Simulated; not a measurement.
```
! title: In3SbO4, from a guessed structure to a relaxed one
! method: DFT, PBE, plane-wave PAW, files of the set soft_1, scalar-relativistic, no spin, cell and ions relaxed at zero pressure; PAW set soft_1 (and 1 further level or step)
! program: unnamed code
! settings of one run: cutoff 420 eV, 6×6×6 k-mesh, Fermi-Dirac occupations, smearing width 0.05 eV, PAW set soft 1
! cost: 2 runs, 30 s in all on 4 threads of Arm Neoverse V2, shared host (the runs of this entry)
! notes: Spin-orbit coupling is left out, which can matter for elements this heavy.
! space group, relaxed: I-43m
! conventional cell: a = 6.874, b = 6.874, c = 6.874 Å; α = 90.0°, β = 90.0°, γ = 90.0°
! volume per atom: 20.30 Å³ (guess 19.29)
CELL_PARAMETERS angstrom
-3.43713 3.43713 3.43713
3.43713 -3.43713 3.43713
3.43713 3.43713 -3.43713
ATOMIC_POSITIONS crystal
Sb 0.00000 0.00000 0.00000
In 0.50000 0.00000 0.50000
In 0.00000 0.50000 0.50000
In 0.50000 0.50000 0.00000
O 0.00000 0.32163 0.00000
O 0.67837 0.67837 0.67837
O 0.00000 0.00000 0.32163
O 0.32163 0.00000 0.00000
```

[Logs are printed without paths, hosts, clocks, repeated set-up lines and the standing remarks that a program may print on its own settings, such as how far it seeks lower states.]

[Hosts, paths, dates, database ids (printed as entryN), source tags and the programs' standing remarks are cut or masked in the printed files.]
